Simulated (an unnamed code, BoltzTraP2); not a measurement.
# MgSnO2 (invented, alpha-NaFeO2 type): band edges, effective masses and transport, part 2 of 3

How do electrons and holes move in MgSnO2 (invented, alpha-NaFeO2 type)? Find the band edges, their curvature and the transport coefficients against doping.

unnamed code; DFT PBEsol, scalar-relativistic, plane waves, PAW.

So far, gap on the ground-state mesh (eV): step 3 (rough relaxation) 0.313; step 4 (k-mesh 15×15×15, smearing width 0.02 eV, other force threshold) 0.164; step 5 (k-mesh 15×15×15, smearing width 0.01 eV, other force threshold) 0.165. The relaxed cell has a = 3.193, c = 17.026 Å (conventional setting).

**6. Band mesh and path**

Transport needs the bands over the whole zone. They are solved at fixed density on 18×18×18 points, with empty bands.

File input.yaml:

```yaml
crystal:
  lattice:
    - [1.5965796952, 0.9217857167, 5.6752672507]
    - [-1.5965796952, 0.9217857167, 5.6752672507]
    - [0.0, -1.8435714337, 5.6752672506]
  atoms:
    - { symbol: Mg, position: [1.0, 0.0, 0.0] }
    - { symbol: Sn, position: [0.5, 0.5, 0.5] }
    - { symbol: O, position: [0.2672818626, 0.2672818626, 0.2672818626] }
    - { symbol: O, position: [0.7327181374, 0.7327181374, 0.7327181374] }
kpoints:
  mp_grid: { grid: [15, 15, 15] }
  band_path:
    path:
      - [[0.0, 0.0, 0.0], [0.5, 0.5, 0.5], [0.81574616, 0.18425384, 0.5]]
      - [[0.5, -0.18425384, 0.18425384], [0.5, 0.0, 0.0], [0.0, 0.0, 0.0], [0.34212692, -0.34212692, 0.0]]
      - [[0.65787308, 0.0, 0.34212692], [0.5, 0.0, 0.5], [0.0, 0.0, 0.0]]
    npoints: 8
hamiltonian:
  xc: pbesol
scf:
  occupations: { method: gaussian, width: 0.01 }
  n_extra_bands: 10
output:
  eigenvalues: true
  boltztrap: { nscf_kmesh: [18, 18, 18] }
checkpoint:
  read: start.run
  write: ck
  compress: false
  write_wavefunctions: false
  write_every: 100000
```

Command:

```console
$ dft run input.yaml --threads 2 --pin off --max-ram 5120MiB --backend cpu --events-out ev --progress --plain --runs-dir out
```

Numbers of over 12 decimals in the logs are rounded to 6 here.

Log:

```text
Warning: checkpoint.read: basis.xc_grid differs: saved 2, current 1 (points along each axis for each point of the dense box; where the key is left out runs that use forces, runs that use the stress, dielectric runs by a finite field, finite-displacement phonons, runs of phonons.displacement_patterns under a GGA or a meta-GGA, phonons by method: dfpt, dielectric runs by the response, runs on support functions, runs on [...]
[...]
Crystal: 4 atoms, lattice volume = 50.114 Å³
Basis set: ecut = 420 eV, 1003 PW (Γ), FFT grids on a1−a3, a2−a3, a3
Bands: 28, of which v1, the nominal top of the filled ones, is band 18 counted from 1 (17 counted from 0)
Symmetry: 12 space group operations
[...]
k-points: 344 of 3375
[...]
SCF iter   6: F=-8985.105144 eV  HF=-8985.105144 eV  |F-HF|=3.64e-12  |Δ(HF+E_count)|=    0.00e0  Δρ=3.33e-9  dr2=4.00e-15  ethr=1.00e-12  ⟨swp⟩=1.0  Hψ=20640  notcnv=0
SCF 1 converged in 6 iterations: F = -8985.105144 eV  dr2 = 4.00e-15
[...]
NSCF: frozen V_eff on 59 k-points
[...]
SCF converged after 6 iterations
Free energy (F): -8985.105144 eV
[...]
Internal energy: -8985.105144 eV  (E = F + TS)
E sigma→0 (E₀):  -8985.105144 eV
Fermi energy:    10.576107 eV
[...]
--- Band table (eV; the first three rows and the last of 344) ---
  k-point 0: bands = [... 14 lower, 8.1725, 8.1725, 8.5088, 8.5088, 13.1858, 16.7103, 18.9863, 18.9863, ... 6 higher]
  k-point 1: bands = [... 14 lower, 8.1438, 8.1874, 8.4811, 8.8594, 13.3196, 16.7974, 18.2990, 18.8356, ... 6 higher]
  k-point 2: bands = [... 14 lower, 8.0647, 8.1741, 8.4005, 9.3092, 13.6682, 16.7350, 17.1827, 18.4487, ... 6 higher]
  k-point 343: bands = [... 14 lower, 8.0507, 8.3366, 8.5756, 10.4934, 12.1094, 17.3987, 18.4955, 18.9744, ... 6 higher]
```

Wall time 18 s (2 threads of Arm Neoverse V2, shared host); peak memory 0.59 GiB.

The electronic bands at the labelled points (eV, zero at the Fermi level of the run; v1 is the highest filled band, c1 the lowest empty one):

```csv
point,v4,v3,v2,v1,c1,c2,c3
Γ,-2.40,-2.40,-2.07,-2.07,2.61,6.13,8.41
halfway,-2.45,-2.02,-2.02,-1.20,2.08,6.39,8.48
T,-2.49,-1.98,-1.98,-0.05,1.23,6.73,8.56
halfway,-3.28,-2.92,-2.51,-0.59,3.68,3.97,4.99
H2,-4.59,-3.28,-3.14,-0.66,1.69,1.74,5.94
jump to H0,-4.59,-3.28,-3.14,-0.66,1.69,1.74,5.94
halfway,-4.15,-3.42,-3.26,-0.16,1.29,3.39,5.51
L,-4.07,-2.92,-2.80,-0.32,1.23,4.88,5.99
halfway,-2.71,-2.64,-2.41,-0.68,3.54,4.01,7.00
Γ,-2.40,-2.40,-2.07,-2.07,2.61,6.13,8.41
halfway,-3.26,-2.89,-2.26,-0.51,3.05,4.20,5.45
S0,-4.31,-3.48,-3.06,-0.58,1.69,1.72,5.95
jump to S2,-4.31,-3.48,-3.06,-0.58,1.69,1.72,5.95
halfway,-3.80,-2.98,-2.72,-1.22,0.61,3.56,5.71
F,-3.31,-2.64,-2.35,-1.55,0.03,5.45,5.81
halfway,-2.88,-2.47,-2.21,-0.78,3.25,3.94,6.97
Γ,-2.40,-2.40,-2.07,-2.07,2.61,6.13,8.41
```

The electronic bands as a text plot (rows in eV, shown from -6.2 to 4.8 only; labels by their first letter):

```
    4.6 |          ++          ++          +              +
    4.1 |         +        +     ++         +++      +     ++
    3.6 |         +++             ++       +        +
    3.2 |        +        +         +    ++ +  +           ++++
    2.7 |+         +++           +   ++++                      ++
    2.3 | ++   ++    ++  +                      + ++
    1.8 |             +++      ++            ++  +        +
    1.4 |   +++         +++++++                ++ +
    0.9 |                                          +     +
    0.4 |                                           ++
    0.0 |    ****         **                   *      +++
   -0.5 |   *    **    ***  *******         *** **
   -0.9 |          ****            *       *      **     *****
   -1.4 | **                        *    **         *****     *
   -1.8 |******                      ****                      **
   -2.3 |**********               *************       ***********
   -2.8 |     *********      ******* *  *****  **   ************
   -3.2 |*       ************  **   *****   ***  ***  *****   ***
   -3.7 |        * ***        *     *    **  **  *  ****     **
   -4.1 | **      *   *   ****     *       *   ******   *  ***
   -4.6 |   *  ****    ***       **         *   *  *     ****
   -5.0 |    **    **   **********           ******       *
   -5.5 |            **** **   **                 **     *
   -6.0 |                   ***                     *****
         Γ   T        H|H    L         Γ         S|S   F        Γ
```

The path shows an indirect gap of 0.09 eV (valence top at T, conduction bottom at F). The least direct gap is 1.28 eV.

**7. Locating the extrema**

An extremum need not lie on a mesh point. Small steps around each candidate give slope and curvature, and a Newton step moves towards the true extremum.

input.yaml, the sections that differ from step 6:

```yaml
kpoints:
  mp_grid: { grid: [15, 15, 15] }
output:
  eigenvalues: true
  eigenstates:
    kpoints:
      - [0.0, 0.222222222, -0.277777778]
      - [0.016247671, 0.205974551, -0.277777778]
      - [0.009380597, 0.23160282, -0.296538973]
      - [0.057754634, 0.279976857, -0.220023143]
      - [0.018121923, 0.217366468, -0.291043946]
      - [0.004855755, 0.2041003, -0.26451161]
      - [0.052327532, 0.251572077, -0.236939084]
      - [-0.029349855, 0.16989469, -0.318616471]
      - [0.047471778, 0.269694, -0.250205252]
      - [-0.03420561, 0.188016613, -0.331882639]
      - [-0.016247671, 0.238469893, -0.277777778]
      - [-0.009380597, 0.212841625, -0.259016583]
      - [-0.057754634, 0.164467588, -0.335532412]
      - [-0.018121923, 0.227077977, -0.26451161]
      - [-0.004855755, 0.240344145, -0.291043946]
      - [-0.052327532, 0.192872367, -0.318616471]
      - [0.029349855, 0.274549754, -0.236939084]
      - [-0.047471778, 0.174750445, -0.305350303]
      - [0.03420561, 0.256427832, -0.223672916]
# crystal, hamiltonian, scf, checkpoint: as in step 6
```

Log:

```text
[...]
Crystal: 4 atoms, lattice volume = 50.114 Å³
Basis set: ecut = 420 eV, 1003 PW (Γ), FFT grids on a1−a3, a2−a3, a3
Bands: 28, of which v1, the nominal top of the filled ones, is band 18 counted from 1 (17 counted from 0)
Symmetry: 12 space group operations
[...]
k-points: 344 of 3375
[...]
SCF iter   6: F=-8985.105144 eV  HF=-8985.105144 eV  |F-HF|=3.64e-12  |Δ(HF+E_count)|=    0.00e0  Δρ=3.33e-9  dr2=4.00e-15  ethr=1.00e-12  ⟨swp⟩=1.0  Hψ=20640  notcnv=0
SCF 1 converged in 6 iterations: F = -8985.105144 eV  dr2 = 4.00e-15
[...]
SCF converged after 6 iterations
Free energy (F): -8985.105144 eV
[...]
Internal energy: -8985.105144 eV  (E = F + TS)
E sigma→0 (E₀):  -8985.105144 eV
Fermi energy:    10.576107 eV
[...]
--- Band table (eV; the first three rows and the last of 344) ---
  k-point 0: bands = [... 14 lower, 8.1725, 8.1725, 8.5088, 8.5088, 13.1858, 16.7103, 18.9863, 18.9863, ... 6 higher]
  k-point 1: bands = [... 14 lower, 8.1438, 8.1874, 8.4811, 8.8594, 13.3196, 16.7974, 18.2990, 18.8356, ... 6 higher]
  k-point 2: bands = [... 14 lower, 8.0647, 8.1741, 8.4005, 9.3092, 13.6682, 16.7350, 17.1827, 18.4487, ... 6 higher]
  k-point 343: bands = [... 14 lower, 8.0507, 8.3366, 8.5756, 10.4934, 12.1094, 17.3987, 18.4955, 18.9744, ... 6 higher]
```

The job ended after 8.8 s (2 threads; peak memory 0.58 GiB; 17 s of CPU time).

**8. Locating the extrema**

input.yaml, the sections that differ from step 7:

```yaml
output:
  eigenvalues: true
  eigenstates:
    kpoints:
      - [-0.003352845, 0.259146487, -0.264024875]
      - [0.002063046, 0.253730596, -0.264024875]
      - [-0.000225979, 0.262273353, -0.270278606]
      - [0.0158987, 0.278398032, -0.24477333]
      - [0.002687796, 0.257527902, -0.268446931]
      - [-0.00173426, 0.253105846, -0.259602819]
      - [0.014089666, 0.268929772, -0.250411977]
      - [-0.01313613, 0.241703976, -0.277637773]
      - [0.012471081, 0.274970413, -0.254834033]
      - [-0.014754714, 0.247744617, -0.282059829]
      - [-0.008768735, 0.264562377, -0.264024875]
      - [-0.00647971, 0.256019621, -0.257771143]
      - [-0.022604389, 0.239894942, -0.283276419]
      - [-0.009393485, 0.260765072, -0.259602819]
      - [-0.004971429, 0.265187128, -0.268446931]
      - [-0.020795355, 0.249363202, -0.277637773]
      - [0.006430441, 0.276588998, -0.250411977]
      - [-0.01917677, 0.243322561, -0.273215717]
      - [0.008049025, 0.270548357, -0.245989921]
# crystal, kpoints, hamiltonian, scf, checkpoint: as in step 7
```

Log:

```text
[...]
Crystal: 4 atoms, lattice volume = 50.114 Å³
Basis set: ecut = 420 eV, 1003 PW (Γ), FFT grids on a1−a3, a2−a3, a3
Bands: 28, of which v1, the nominal top of the filled ones, is band 18 counted from 1 (17 counted from 0)
Symmetry: 12 space group operations
[...]
k-points: 344 of 3375
[...]
--- Band table (eV; the first three rows and the last of 344) ---
  k-point 0: bands = [... 14 lower, 8.1725, 8.1725, 8.5088, 8.5088, 13.1858, 16.7103, 18.9863, 18.9863, ... 6 higher]
  k-point 1: bands = [... 14 lower, 8.1438, 8.1874, 8.4811, 8.8594, 13.3196, 16.7974, 18.2990, 18.8356, ... 6 higher]
  k-point 2: bands = [... 14 lower, 8.0647, 8.1741, 8.4005, 9.3092, 13.6682, 16.7350, 17.1827, 18.4487, ... 6 higher]
  k-point 343: bands = [... 14 lower, 8.0507, 8.3366, 8.5756, 10.4934, 12.1094, 17.3987, 18.4955, 18.9744, ... 6 higher]
[key lines of the parts left out:]
SCF converged after 6 iterations
Free energy (F): -8985.105144 eV
Fermi energy:    10.576107 eV
```

Wall time 9 s (2 threads); peak memory 0.58 GiB; 18 s of CPU time.

**9. Effective masses**

The curvature is taken from levels at small steps around each extremum, in 13 directions and at two step lengths.

input.yaml, the sections that differ from step 8:

```yaml
output:
  eigenvalues: true
  eigenstates:
    kpoints:
      - [0.0, -0.5, -0.5]
      - [0.002032828, -0.502032828, -0.5]
      - [0.001173654, -0.498826346, -0.502347308]
      - [0.007225975, -0.492774025, -0.492774025]
      - [0.002267325, -0.500607528, -0.501659797]
      - [0.000607528, -0.502267325, -0.498340203]
      - [0.006546962, -0.496327891, -0.494890464]
      - [-0.003672109, -0.506546962, -0.505109536]
      [... 151 more points cut here ...]
# crystal, kpoints, hamiltonian, scf, checkpoint: as in step 8
```

Log:

```text
[...]
Crystal: 4 atoms, lattice volume = 50.114 Å³
Basis set: ecut = 420 eV, 1003 PW (Γ), FFT grids on a1−a3, a2−a3, a3
Bands: 28, of which v1, the nominal top of the filled ones, is band 18 counted from 1 (17 counted from 0)
Symmetry: 12 space group operations
[...]
k-points: 344 of 3375
[...]
SCF iter   6: F=-8985.105144 eV  HF=-8985.105144 eV  |F-HF|=3.64e-12  |Δ(HF+E_count)|=    0.00e0  Δρ=3.33e-9  dr2=4.00e-15  ethr=1.00e-12  ⟨swp⟩=1.0  Hψ=20640  notcnv=0
SCF 1 converged in 6 iterations: F = -8985.105144 eV  dr2 = 4.00e-15
[...]
SCF converged after 6 iterations
Free energy (F): -8985.105144 eV
[...]
Internal energy: -8985.105144 eV  (E = F + TS)
E sigma→0 (E₀):  -8985.105144 eV
Fermi energy:    10.576107 eV
[...]
--- Band table (eV; the first three rows and the last of 344) ---
  k-point 0: bands = [... 14 lower, 8.1725, 8.1725, 8.5088, 8.5088, 13.1858, 16.7103, 18.9863, 18.9863, ... 6 higher]
  k-point 1: bands = [... 14 lower, 8.1438, 8.1874, 8.4811, 8.8594, 13.3196, 16.7974, 18.2990, 18.8356, ... 6 higher]
  k-point 2: bands = [... 14 lower, 8.0647, 8.1741, 8.4005, 9.3092, 13.6682, 16.7350, 17.1827, 18.4487, ... 6 higher]
  k-point 343: bands = [... 14 lower, 8.0507, 8.3366, 8.5756, 10.4934, 12.1094, 17.3987, 18.4955, 18.9744, ... 6 higher]
```

It took 11 s on 2 threads; peak memory 0.58 GiB.

This step gave:

```
gap                             : 0.0856 eV
least direct gap at the extrema : 1.279 eV
```

Principal masses from central differences at 0.008 and 0.03 1/Å; none where several bands meet, where no mass tensor could be fitted or where the gap at the point is too small for a parabola. Band extrema:

```csv
band,point,k1,k2,k3,valleys in the zone,degeneracy,E - E_VBM (eV),direct gap there (eV),m1 (m_e),m2 (m_e),m3 (m_e),DOS mass of one valley (m_e),conductivity mass (m_e),non-parabolicity (1/eV)
conduction,F,0,-0.5,-0.5,3,1,0.0856,1.58,0.253,0.483,0.582,0.414,0.387,-
valence,T,-0.5,-0.5,-0.5,1,1,0,1.279,0.14,2.89,2.93,1.06,0.382,-
valence,Γ-S_0 0.76,0,0.2606,-0.2604,6,1,-0.0653,1.477,0.47,0.728,5.1,1.2,0.812,-
```

Cartesian directions of the cell. Directional masses, by row:

```csv
band,point,branch from the edge,offset from the edge (eV),m along 100 (m_e),m along 010 (m_e),m along 001 (m_e),m along 110 (m_e),m along 101 (m_e),m along 011 (m_e),m along 111 (m_e)
conduction,F,1,0,0.412,0.458,0.317,0.398,0.27,0.313,0.271
valence,T,1,0,2.99,3.06,0.14,3.02,0.266,0.262,0.38
valence,Γ-S_0 0.76,1,0,1.14,0.825,0.626,1.33,0.504,0.549,0.542
```

Band alignment, in eV, zero at the valence-band maximum:

```csv
,energy (eV)
conduction F,0.09
valence T,0.00
valence Γ-S_0 0.76,-0.07
```

The refined gap is 0.086 eV, 80 meV under the value on the ground-state mesh, which misses an extremum.

(Continued in part 3 of 3.)

[Launcher and loader lines and one remark on files are left out of these logs.]

[Logs are printed without paths, hosts, clocks, repeated set-up lines and the standing remarks that a program may print on its own settings, such as how far it seeks lower states.]

[Hosts, paths, dates, database ids (printed as entryN), source tags and the programs' standing remarks are cut or masked in the printed files.]
